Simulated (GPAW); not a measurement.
Records of electronic-structure calculations.

### Work function of 1T-CrSeTe monolayer at several levels

The cell holds 3 atoms: 1 Te, 1 Cr and 1 Se. Cell: a = 3.552 Å, b = 3.552 Å, c = 17.195 Å, α = 90.0°, β = 90.0°, γ = 120.0°. Vacuum lies along c.

```
method                              : GPAW, PAW setups; slab in vacuum (and 2 further levels or steps)
program                             : GPAW 26.7.0
settings of one run                 : mode pw, cutoff 400 eV, PBE, k mesh (9, 9), fermi-dirac smearing, smearing width 0.05 eV, nbands 160, dipole on, probe 4.8 Å, vac 7 Å, collinear spin, starting moments 0 3 0 μB
cost                                : 10 runs, 7.7 min in all on 1 thread of AMD EPYC 9B45 (Zen 5), shared host (the runs of this entry)
notes                               : The relaxation of atoms and cell ran in a fully periodic cell without the dipole layer, so the atoms of this polar layer felt a small spurious field. One magnetic start was tried; another order may lie lower. The layer’s cell and atoms come from the relaxation; spin-orbit coupling and temperature are left out.
work function, upper and lower face : 5.420 and 5.004 eV
dipole along the normal             : -0.0252 e Å
```

With plane waves and PBE the work function is 5.42 eV on the upper face and 5.00 eV on the lower. The two faces differ by 0.42 eV, the step that the slab's dipole makes (e p/(ε0 A) gives 0.42 eV), so the dipole layer is needed.

[Logs are printed without paths, hosts, clocks, repeated set-up lines and the standing remarks that a program may print on its own settings, such as how far it seeks lower states.]

[Hosts, paths, dates, database ids (printed as entryN), source tags and the programs' standing remarks are cut or masked in the printed files.]
